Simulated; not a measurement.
**ZrGeTe3 (built on the sites of a database entry of ZrPbO3): following an unstable mode**

Which phase does ZrGeTe3 (built on the sites of a database entry of ZrPbO3) fall into along its unstable mode, and how much energy does it gain?

Program: an electronic-structure code. Level of theory: DFT PBEsol, scalar-relativistic, plane waves, PAW. Results are calculated unless marked as measured.

The structure was built from a prototype and need not be the compound's stable phase.

### Step 1. Set-up

Symmetry: Pm-3m, No. 221, cubic system. The conventional cell has a = 5.495 Å, b = 5.495 Å, c = 5.495 Å, α = 90.00°, β = 90.00°, γ = 90.00°. Nearest to Zr lie 6 Te at 2.75 Å. Nearest to Ge lie 12 Te at 3.89 Å. Nearest to Te lie 2 Zr at 2.75 Å. Farther neighbours and most contacts between anions are not listed.

### Step 2. The dispersion

The cell comes from relaxations at this level that are not shown. Stability and thermal properties need the whole zone. Linear response on a 2×2×2 q mesh gives force constants as far as a supercell of that size would.

The input, input.yaml:

```yaml
crystal:
  lattice:
    - [5.4945053089, 0.0, 0.0]
    - [0.0, 5.4945053089, 0.0]
    - [0.0, 0.0, 5.4945053089]
  atoms:
    - { symbol: Zr, position: [0.0, 0.0, 0.0] }
    - { symbol: Ge, position: [0.5, 0.5, 0.5] }
    - { symbol: Te, position: [0.5, 0.0, 0.0] }
    - { symbol: Te, position: [0.0, 0.0, 0.5] }
    - { symbol: Te, position: [0.0, 0.5, 0.0] }
kpoints:
  mp_grid: { grid: [6, 6, 6] }
hamiltonian:
  xc: pbesol
scf:
  occupations: { method: methfessel_paxton, width: 0.15 }
output:
  eigenvalues: true
phonons:
  method: dfpt
  qmesh: [2, 2, 2]
  temperatures: { t_max: 1000, t_step: 50 }
  qpath:
    path:
      - [[0.0, 0.0, 0.0], [0.0, 0.5, 0.0], [0.5, 0.5, 0.0], [0.0, 0.0, 0.0], [0.5, 0.5, 0.5], [0.0, 0.5, 0.0]]
      - [[0.5, 0.5, 0.5], [0.5, 0.5, 0.0]]
    npoints: 10
```

On the command line:

```
$ dft run input.yaml --threads 8 --pin off --max-ram 14336MiB --backend cpu --events-out ev --progress --plain --runs-dir out
```

Numbers of over 12 decimals in the logs are rounded to 6 here.

The log of the run:

```text
Engine: dft, aarch64-unknown-linux-gnu
Pseudopotentials: kind: paw
Pseudopotential: Zr, paw, valence charge 12, recommended cutoff 420 eV (normal), Zr.paw
Pseudopotential: Ge, paw, valence charge 14, recommended cutoff 420 eV (normal), Ge.paw
Pseudopotential: Te, paw, valence charge 16, recommended cutoff 420 eV (normal), Te.paw
Functional definition: PBEsol
  exchange = pbesol_x
  correlation = pbesol_c
Crystal: 5 atoms, lattice volume = 165.877 Å³
Basis set: ecut = 420 eV, 3239 PW (Γ), exchange–correlation on 80×80×80 points (8 copies of the dense FFT grid, shifted against one another)
Bands: 45, of which v1, the nominal top of the filled ones, is band 37 counted from 1 (36 counted from 0)
Symmetry: 48 space group operations
k-points: 20 of 216
Non-local potential: Zr, projectors of the file, l = 0: 3, l = 1: 2, l = 2: 2, l = 3: 2
Non-local potential: Ge, projectors of the file, l = 0: 2, l = 1: 2, l = 2: 3, l = 3: 1
Non-local potential: Te, projectors of the file, l = 0: 2, l = 1: 2, l = 2: 2, l = 3: 2
PAW form: soft (Blöchl's): semilocal exchange-correlation on the pseudo side does not see the compensation charge
PAW frozen core: Zr, regenerated for the run's functional, and the local potential with it (the file was generated under x = pbe(κ = 0.804, μ = 0.219515), c = pbe(β = 0.066725))
PAW frozen core: Ge, regenerated for the run's functional, and the local potential with it (the file was generated under x = pbe(κ = 0.804, μ = 0.219515), c = pbe(β = 0.066725))
PAW frozen core: Te, regenerated for the run's functional, and the local potential with it (the file was generated under x = pbe(κ = 0.804, μ = 0.219515), c = pbe(β = 0.066725))
PAW one-centre angular grid: Zr, 590 points (default); XC on 64 Gauss nodes
PAW one-centre angular grid: Ge, 590 points (default); XC on 64 Gauss nodes
PAW one-centre angular grid: Te, 590 points (default); XC on 64 Gauss nodes
Initial density: superposition of atomic densities (neutral atoms: chi_scale 0, normalization atom), corrected by the library's trained network
Initial wavefunctions: pseudopotential atomic-orbital guess
Functional: x = pbesol(κ = 0.804, μ = 0.123457), c = pbesol(β = 0.046)
SCF iter   1: F=—  HF=-29085.830716 eV  |F-HF|=—  |Δ(HF+E_count)|=         —  Δρ=2.47e-3  dr2=1.69e-2  ethr=1.77e-3  ⟨swp⟩=6.7  Hψ=3615  notcnv=0
preconditioner: auto → LDOS  [metal: Δε(μ)=0.018 eV  Ē_g=6.660 eV  σ=0.150 eV  W_gap=0.10  n_scr=32 (ndim 8)  ℏωp=14.7 eV  f_vac=0.017  D(μ)=6.69/eV (n_scr^D=56)  β→1.0]
SCF iter   2: F=—  HF=-29085.828067 eV  |F-HF|=—  |Δ(HF+E_count)|=   2.65e-3  S|Δr|=    0.00e0  Δρ=1.06e-3  dr2=2.40e-3  ethr=2.29e-5  ⟨swp⟩=2.0  Hψ=1803  notcnv=0
SCF iter   3: F=—  HF=-29085.827760 eV  |F-HF|=—  |Δ(HF+E_count)|=   3.07e-4  S|Δr|=    0.00e0  Δρ=4.84e-4  dr2=7.31e-4  ethr=3.24e-6  ⟨swp⟩=2.0  Hψ=1619  notcnv=0
SCF iter   4: F=—  HF=-29085.827496 eV  |F-HF|=—  |Δ(HF+E_count)|=   2.64e-4  S|Δr|=    0.00e0  Δρ=1.97e-4  dr2=7.02e-5  ethr=9.88e-7  ⟨swp⟩=2.0  Hψ=1148  notcnv=0  defer=1
SCF iter   5: F=—  HF=-29085.827480 eV  |F-HF|=—  |Δ(HF+E_count)|=   1.69e-5  S|Δr|=    0.00e0  Δρ=6.52e-5  dr2=1.26e-5  ethr=9.49e-8  ⟨swp⟩=2.0  Hψ=1619  notcnv=0
SCF iter   6: F=—  HF=-29085.827476 eV  |F-HF|=—  |Δ(HF+E_count)|=   3.77e-6  S|Δr|=    0.00e0  Δρ=2.00e-5  dr2=1.05e-6  ethr=1.71e-8  ⟨swp⟩=2.0  Hψ=1053  notcnv=0
SCF iter   7: F=—  HF=-29085.827477 eV  |F-HF|=—  |Δ(HF+E_count)|=   8.11e-7  S|Δr|=    0.00e0  Δρ=3.98e-6  dr2=4.29e-8  ethr=1.42e-9  ⟨swp⟩=2.0  Hψ=1606  notcnv=0
SCF iter   8: F=—  HF=-29085.827477 eV  |F-HF|=—  |Δ(HF+E_count)|=  2.33e-10  S|Δr|=    0.00e0  Δρ=7.18e-7  dr2=1.78e-9  ethr=5.80e-11  ⟨swp⟩=2.0  Hψ=1368  notcnv=0
SCF iter   9: F=—  HF=-29085.827477 eV  |F-HF|=—  |Δ(HF+E_count)|=    0.00e0  S|Δr|=    0.00e0  Δρ=1.10e-7  dr2=4.39e-11  ethr=2.40e-12  ⟨swp⟩=2.0  Hψ=1447  notcnv=0
SCF iter  10: F=-29085.827477 eV  HF=-29085.827477 eV  |F-HF|=7.28e-12  |Δ(HF+E_count)|=  1.46e-11  S|Δr|=    0.00e0  Δρ=1.27e-8  dr2=3.58e-13  ethr=1.00e-12  ⟨swp⟩=10.8  Hψ=4565  notcnv=0
SCF 1 converged in 10 iterations: F = -29085.827477 eV  dr2 = 3.58e-13
  greatest PAW one-centre occupation: 0.998 electrons in one spin orbital (limit 2), on the Ge atom at site 1 (counted from 0), in its partial waves of l = 2
Initial density: read from a saved state, or passed on in memory by an earlier SCF of this step, an earlier step, the calling program or the single point that the run made first
iter 1 solved again at ethr=3.21e-7 eV; its pass at ethr=3.10e-3 eV (dr2=2.38e-4 eV) is discarded
SCF iter   1: F=—  HF=-29085.827476 eV  |F-HF|=—  |Δ(HF+E_count)|=         —  Δρ=8.24e-7  dr2=7.66e-10  ethr=3.21e-7  ⟨swp⟩=3.2  Hψ=5739  notcnv=0
eigensolver tolerance schedule: the retry pair's looser diagonalisation over-reported the residual by 310354.49 of it (diagonalisation noise at an unbounded share of the residual, at the tolerance the schedule requests for it); recorded, not acted on — ethr = c·dr2/N_el stays at c = 1.0e-1
preconditioner: auto → LDOS  [metal: Δε(μ)=0.004 eV  Ē_g=6.656 eV  σ=0.150 eV  W_gap=0.02  n_scr=32 (ndim 8)  ℏωp=14.7 eV  f_vac=0.016  D(μ)=6.93/eV (n_scr^D=56)  β→1.0]
SCF iter   2: F=—  HF=-29085.827477 eV  |F-HF|=—  |Δ(HF+E_count)|=   6.26e-7  S|Δr|=    0.00e0  Δρ=9.71e-7  dr2=1.18e-9  ethr=1.03e-12  ⟨swp⟩=4.7  Hψ=3004  notcnv=0
SCF iter   3: F=—  HF=-29085.827477 eV  |F-HF|=—  |Δ(HF+E_count)|=  6.37e-10  S|Δr|=    0.00e0  Δρ=4.56e-7  dr2=2.31e-10  ethr=1.03e-12  ⟨swp⟩=3.0  Hψ=1742  notcnv=0
SCF iter   4: F=—  HF=-29085.827477 eV  |F-HF|=—  |Δ(HF+E_count)|=  2.91e-11  S|Δr|=    0.00e0  Δρ=3.20e-7  dr2=1.12e-10  ethr=1.00e-12  ⟨swp⟩=1.0  Hψ=900  notcnv=0
SCF iter   5: F=—  HF=-29085.827477 eV  |F-HF|=—  |Δ(HF+E_count)|=  2.91e-11  S|Δr|=    0.00e0  Δρ=2.03e-7  dr2=4.46e-11  ethr=1.00e-12  ⟨swp⟩=1.0  Hψ=900  notcnv=0
SCF iter   6: F=—  HF=-29085.827477 eV  |F-HF|=—  |Δ(HF+E_count)|=  7.28e-12  S|Δr|=    0.00e0  Δρ=1.54e-7  dr2=2.67e-11  ethr=1.00e-12  ⟨swp⟩=1.0  Hψ=900  notcnv=0
SCF iter   7: F=—  HF=-29085.827477 eV  |F-HF|=—  |Δ(HF+E_count)|=  1.46e-11  S|Δr|=    0.00e0  Δρ=1.16e-7  dr2=1.54e-11  ethr=1.00e-12  ⟨swp⟩=1.0  Hψ=900  notcnv=0
SCF iter   8: F=-29085.827477 eV  HF=-29085.827477 eV  |F-HF|=2.91e-11  |Δ(HF+E_count)|=  7.28e-12  S|Δr|=    0.00e0  Δρ=8.36e-8  dr2=8.22e-12  ethr=1.00e-12  ⟨swp⟩=2.8  Hψ=1752  notcnv=0
SCF 2 converged in 8 iterations: F = -29085.827477 eV  dr2 = 8.22e-12
phonons: the bands overlap, so this run is a metal and interpolates without the dipole-dipole term. If the crystal is really an insulator or semiconductor, its LO-TO splitting is missing
NSCF: frozen V_eff on 20 k-points
WARN: eigensolver did not converge (k=15): 1 band(s) unlocked after 20 sweeps at ethr=1.57e-12 eV (storage-precision floor; scheduled 1.00e-12 eV) (lowest unlocked band 44, counted from 0; max residual 5.09e-6 eV among the unlocked bands, 5.09e-6 eV over every band; other slots of this pass that fall short are told together in one closing line; warning suppressed until the next SCF loop or pass starts)
NSCF: frozen V_eff on 64 k-points
DFPT response loops at q = (0, 0, 0) (fractional): preconditioner auto → Kerker (q_TF=auto, 2.385 Å⁻¹) (partly filled bands, converged f_vac=0.016); β = 1.00, the filter's whole step (`scf.mixing.beta` (0.50) is not read by the response loops under this deck's `scf.mixing.preconditioner`; to damp them name `kerker` or `kerker_dos`, under which they read `scf.mixing.beta`, and type it under 1.00, their step now; both keys bind the ground state too); Broyden in place of MSR1
NSCF: frozen V_eff on 128 k-points
DFPT response loops at q = (0, 0, -0.5) (fractional): mixed as the last ones told, above
NSCF: frozen V_eff on 128 k-points
DFPT response loops at q = (0, -0.5, -0.5) (fractional): mixed as the last ones told, above
NSCF: frozen V_eff on 128 k-points
DFPT response loops at q = (-0.5, -0.5, -0.5) (fractional): mixed as the last ones told, above
SCF converged after 10 iterations
Stability not checked: this state was not tested for a lower state beside it, because cold or Methfessel-Paxton smearing, or corrected tetrahedra, fill the levels in a way that the test cannot read (fill_not_monotonic; see scf.lower_state_search)
Free energy (F): -29085.827477 eV
Harris-Foulkes:  -29085.827477 eV  (|F-HF|=7.28e-12)
Internal energy: -29085.818774 eV  (E = F + TS)
E sigma→0 (E₀):  -29085.825301 eV
Entropy (-TS):   -0.008702 eV (-1.740 meV/atom)
Fermi energy:    7.796015 eV
--- Per-component energies (eV) ---
  E_band       = -1165.390595
  E_kinetic    = 983.515294
  E_local      = -7562.502935  (includes V_loc(G=0)·N_el)
  E_nonlocal   = -428.053605
  E_hartree    = 3965.195928
  E_xc         = -602.800986
  E_vxc        = -563.734398  (∫ρ·V_xc dr)
  E_paw        = -18627.696012  (= ΣΔE_a)
  E_vpaw       = -1525.006476  (= ΣTr[D̂ρ^β])
  E_aug_tail   = -0.000316  (compensation charges beyond the density's cutoff)
  E_ewald      = -6815.684244
  E_core_change = 2.208102  (= ΣΔE_core)
  E_smearing   = -0.008702  (= −TS)
  E_closure    = 0.000000  (closes the sum)
  Σ components = -29085.827477   (vs F -29085.827477, Δ=0.00e0)
--- Band table (eV; the first three rows and the last of 20) ---
  k-point 0: bands = [... 33 lower, 6.8252, 7.1817, 7.1817, 7.1817, 7.7462, 7.7462, 7.7462, 9.4579, ... 4 higher]
  k-point 1: bands = [... 33 lower, 6.5899, 6.6683, 7.1406, 7.1406, 7.7592, 8.3844, 8.3844, 8.8020, ... 4 higher]
  k-point 2: bands = [... 33 lower, 6.1316, 6.3976, 7.2958, 7.2958, 7.7858, 7.9724, 8.4941, 8.4941, ... 4 higher]
  k-point 19: bands = [... 33 lower, 4.3182, 8.3320, 8.3320, 8.3320, 8.4503, 8.4503, 8.4503, 10.9905, ... 4 higher]
--- Phonons (Γ-DFPT): 4 representative perturbations + reference (Σ response iterations 12) ---
  ASR residual: 1.022e-4 → 0.000e0 eV/Å²; symmetrization residual: 2.427e-5 eV/Å²
  ASR residual per site (eV/Å²): 1.93e-5 1.69e-5 1.02e-4 1.02e-4 1.02e-4
  Γ frequencies (cm⁻¹): -117.98 -117.98 -117.98 -79.71 -79.71 -79.71 -52.22 -52.22 -52.22 0.00 0.00 0.00 215.55 215.55 215.55
--- Phonons (arbitrary-q DFPT): 4 irreducible q on the 2×2×2 mesh ---
  q = [0.0000, 0.0000, 0.0000] (star 1, of the zone-centre solve; hermiticity 3.88e-6, symmetrization 7.17e-12): -117.98 -117.98 -117.98 -79.71 -79.71 -79.71 -52.22 -52.22 -52.22 -0.00 0.00 0.00 215.55 215.55 215.55
  q = [0.0000, 0.0000, -0.5000] (star 3, 9 solved perturbations in 504 linear systems a pass and spin channel, the states on 64 of 216 k-point pairs; hermiticity 1.10e-6, symmetrization 1.87e-11): -113.47 -113.47 -89.44 -80.90 -70.49 -70.49 -46.34 -46.34 -27.91 10.16 10.16 173.75 184.69 219.10 219.10
  q = [0.0000, -0.5000, -0.5000] (star 3, 9 solved perturbations in 504 linear systems a pass and spin channel, the states on 64 of 216 k-point pairs; hermiticity 2.12e-6, symmetrization 3.71e-12): -122.40 -122.40 -102.92 -92.43 -52.86 -45.76 -45.76 -31.02 -31.02 55.47 161.05 164.79 164.79 194.02 222.06
  q = [-0.5000, -0.5000, -0.5000] (star 1, 4 solved perturbations in 184 linear systems a pass and spin channel, the states on 64 of 216 k-point pairs; hermiticity 1.89e-6, symmetrization 2.51e-11): -110.21 -110.21 -110.21 -91.91 -91.91 -91.91 62.08 62.08 62.08 155.53 155.53 155.53 156.00 156.00 204.12
  sum rule: each row above includes the acoustic sum rule's correction from the zone centre's row sums; it moved no ω² by more than (0.47 cm⁻¹)²
  mesh force constants: q→R imaginary residual 4.58e-18; ASR residual 1.022e-4 → 0.000e0 eV/Å²; symmetrization residual 8.882e-15 eV/Å²
  interpolated dispersion: 62 rows × 15 modes
  density of states and harmonic sums: on the 12×12×12 q-mesh, interpolated from the force constants of a 2×2×2 supercell (no non-analytic term)
  largest difference from the sums on the solved wave vectors: F 2.78e-1 eV, S 3.87e-4 and C_V 1.11e-4 eV/K
  zero-point energy: 0.058178 eV/cell   skipped modes (ω ≤ 0): 665, of them read as no rigid motion or as one in doubt: 662 (7.732e0 modes/cell left out, lowest -122.40 cm⁻¹)   left out of the sums: 5.16e-1 of the cell's modes: C_V's classical limit lies that fraction below 3 k_B per atom; for a crystal, a wire or a layer, F and S can be off by more, and a phonons.interpolated_qmesh denser along its periods is the remedy for the sampling
```

The job ended after 2.6 min (8 threads of Arm Neoverse V2, shared host; peak memory 1.8 GiB).

This step gave:

| Property | Result |
| --- | --- |
| volume per atom | 33.18 Å³ |
| gap on the k-mesh | 0 eV |
| sum-rule residual before enforcement | 1.02e-4 eV/Å² |
| lowest frequency on the path | -122.4 cm⁻¹ |
| point group | m-3m |
| highest frequency on the path or at a solved wavevector | 222.1 cm⁻¹ |
| highest optical mode at the zone centre (no LO-TO term) | 215.6 cm⁻¹ |
| lowest optical zone-centre mode | -118.0 cm⁻¹ |
| lowest mode on the q mesh (acoustic modes at Γ apart) | -122.4 cm⁻¹ |

Frequencies (cm⁻¹) solved at each irreducible wavevector; negative means imaginary. Frequencies by wavevector, by row:

```csv
q in reciprocal lattice units,star,mode 1,mode 2,mode 3,mode 4,mode 13,mode 14,mode 15
0 0 0,1,-118,-118,-118,-79.7,215.6,215.6,215.6
0 0 -0.5,3,-113.5,-113.5,-89.4,-80.9,184.7,219.1,219.1
0 -0.5 -0.5,3,-122.4,-122.4,-102.9,-92.4,164.8,194,222.1
-0.5 -0.5 -0.5,1,-110.2,-110.2,-110.2,-91.9,156,156,204.1
```

Interpolated from a 2×2×2 q mesh. Phonon branches along the path, in cm⁻¹:

```csv
point,branch 1,branch 2,branch 3,branch 4,branch 12,branch 13,branch 14,branch 15
Γ,-118,-118,-118,-80,0,216,216,216
halfway,-116,-116,-105,-80,102,210,217,217
X,-114,-114,-89,-81,174,185,219,219
halfway,-118,-111,-104,-92,169,180,212,221
M,-122,-122,-103,-92,165,165,194,222
halfway,-118,-111,-107,-87,103,205,214,219
Γ,-118,-118,-118,-80,0,216,216,216
halfway,-114,-114,-104,-87,104,205,205,218
R,-110,-110,-110,-92,156,156,156,204
halfway,-112,-111,-111,-91,165,176,205,217
X,-114,-114,-89,-81,174,185,219,219
jump to R,-110,-110,-110,-92,156,156,156,204
halfway,-116,-116,-102,-98,160,160,187,214
M,-122,-122,-103,-92,165,165,194,222
```

Symmetry leaves 4 wavevectors to solve. The lowest mode among them, the acoustic zeros apart, lies at q = (0, -0.5, -0.5) and is imaginary, 122.4i cm⁻¹, so the energy falls along it.

### Step 3. The mode frozen in, largest atomic shift 0 Å

The mode followed lies at Γ with frequency 118.0i cm⁻¹ and is 3-fold degenerate, one of the unstable modes though not the softest. At small amplitude the distorted cell has space group no. 99 by a symmetry search on the positions. The undistorted cell that holds it gives the zero of energy on the same k mesh.

input.yaml, the sections that differ from step 2:

```yaml
output:
  forces: true
  stress: true
  eigenvalues: true
# crystal, kpoints, hamiltonian, scf: as in step 2
# phonons: removed
```

The log of the run:

```text
[...]
Crystal: 5 atoms, lattice volume = 165.877 Å³
Basis set: ecut = 420 eV, 3239 PW (Γ), exchange–correlation on 80×80×80 points (8 copies of the dense FFT grid, shifted against one another)
Bands: 45, of which v1, the nominal top of the filled ones, is band 37 counted from 1 (36 counted from 0)
Symmetry: 48 space group operations
[...]
k-points: 20 of 216
[...]
k-point 0: bands = [... 33 lower, 6.8252, 7.1817, 7.1817, 7.1817, 7.7462, 7.7462, 7.7462, 9.4580, ... 4 higher]
  k-point 1: bands = [... 33 lower, 6.5900, 6.6683, 7.1407, 7.1407, 7.7593, 8.3845, 8.3845, 8.8020, ... 4 higher]
  k-point 2: bands = [... 33 lower, 6.1316, 6.3976, 7.2958, 7.2958, 7.7859, 7.9725, 8.4942, 8.4942, ... 4 higher]
  k-point 19: bands = [... 33 lower, 4.3182, 8.3320, 8.3320, 8.3320, 8.4503, 8.4503, 8.4503, 10.9906, ... 4 higher]
[key lines of the parts left out:]
SCF converged after 7 iterations
Free energy (F): -29085.827477 eV
Fermi energy:    7.796060 eV
P = ⅓ Tr σ = 0.0097 GPa (0.097 kbar)
```

The job ended after 1.6 s (8 threads; peak memory 0.7 GiB).

This step gave:

```
pressure                         : 0.009740 GPa
energy from the undistorted cell : 0 meV/atom
```

The run ends at a pressure of 0.01 GPa.

### Step 4. The mode frozen in, largest atomic shift 0.6 Å

The atoms are moved along the unstable eigenvector, the largest shift by 0.6 Å, with the cell fixed.

input.yaml, the sections that differ from step 3:

```yaml
crystal:
  lattice:
    - [5.4945053089, 0.0, 0.0]
    - [0.0, 5.4945053089, 0.0]
    - [0.0, 0.0, 5.4945053089]
  atoms:
    - { symbol: Zr, position: [0.0, 0.0095485433, 0.0] }
    - { symbol: Ge, position: [0.5, 0.6092000037, 0.5] }
    - { symbol: Te, position: [0.5, -0.0328734895, 0.0] }
    - { symbol: Te, position: [0.0, -0.0328734895, 0.5] }
    - { symbol: Te, position: [0.0, 0.496763958, 0.0] }
# kpoints, hamiltonian, scf, output: as in step 3
```

The log of the run:

```text
[...]
Crystal: 5 atoms, lattice volume = 165.877 Å³
Basis set: ecut = 420 eV, 3239 PW (Γ), exchange–correlation on 80×80×80 points (8 copies of the dense FFT grid, shifted against one another)
Bands: 45, of which v1, the nominal top of the filled ones, is band 37 counted from 1 (36 counted from 0)
Symmetry: 8 space group operations
[...]
k-points: 40 of 216 (time reversal used)
[...]
k-point 0: bands = [... 33 lower, 6.6390, 7.0496, 7.0496, 7.2530, 7.6788, 7.9478, 7.9478, 8.8180, ... 4 higher]
  k-point 1: bands = [... 33 lower, 6.2770, 6.6111, 7.0618, 7.3121, 7.9661, 8.2446, 8.2588, 9.0445, ... 4 higher]
  k-point 2: bands = [... 33 lower, 5.9568, 6.2298, 7.1316, 7.1764, 8.0779, 8.5729, 8.5778, 8.7244, ... 4 higher]
  k-point 39: bands = [... 33 lower, 4.3883, 8.0990, 8.1540, 8.1540, 8.5135, 8.7208, 8.7208, 10.8733, ... 4 higher]
[key lines of the parts left out:]
SCF converged after 7 iterations
Free energy (F): -29086.589130 eV
Fermi energy:    7.920919 eV
P = ⅓ Tr σ = 0.4999 GPa (4.999 kbar)
```

Elapsed: 3.9 s, on 8 threads; peak memory 0.69 GiB; 27 s of CPU time.

This step gave:

* pressure: 0.4999 GPa
* energy from the undistorted cell: -153.2 meV/atom

The energy, extrapolated to zero smearing, is -153.18 meV/atom against the undistorted cell.

The run ends at a pressure of 0.50 GPa, with forces up to 1.5 eV/Å.

### Step 5. Energy along the mode, all amplitudes (two of the runs are shown above)

An imaginary frequency means negative curvature, so the energy should fall and then rise again as anharmonic terms take over.

This step gave:

```yaml
depth_at_the_lowest_point_sampled: 153.2 meV/atom
largest_atomic_shift_at_that_point: 0.6 Å
```

Table of energy from the parent by largest atomic shift:

```csv
largest atomic shift (Å),energy from the parent (meV/atom)
0.000,0
0.040,-0.795
0.080,-3.18
0.140,-9.72
0.220,-23.9
0.320,-50.0
0.450,-94.4
0.600,-153
```

Displacement at unit largest shift by atom:

```csv
atom,x (Å),y (Å),z (Å),size
Zr1,0.00,0.09,0.00,0.09
Ge2,0.00,1.00,0.00,1.00
Te3,0.00,-0.30,0.00,0.30
Te4,0.00,-0.30,0.00,0.30
Te5,0.00,-0.03,0.00,0.03
```

The lowest of the steps tried is the last one, at 0.6 Å, 153 meV/atom below the parent; the bottom of the well need not coincide with a step.

[end of part 1 of 2]

[Logs are printed without paths, hosts, clocks, repeated set-up lines and the standing remarks that a program may print on its own settings, such as how far it seeks lower states.]

[Hosts, paths, dates, database ids (printed as entryN), source tags and the programs' standing remarks are cut or masked in the printed files.]
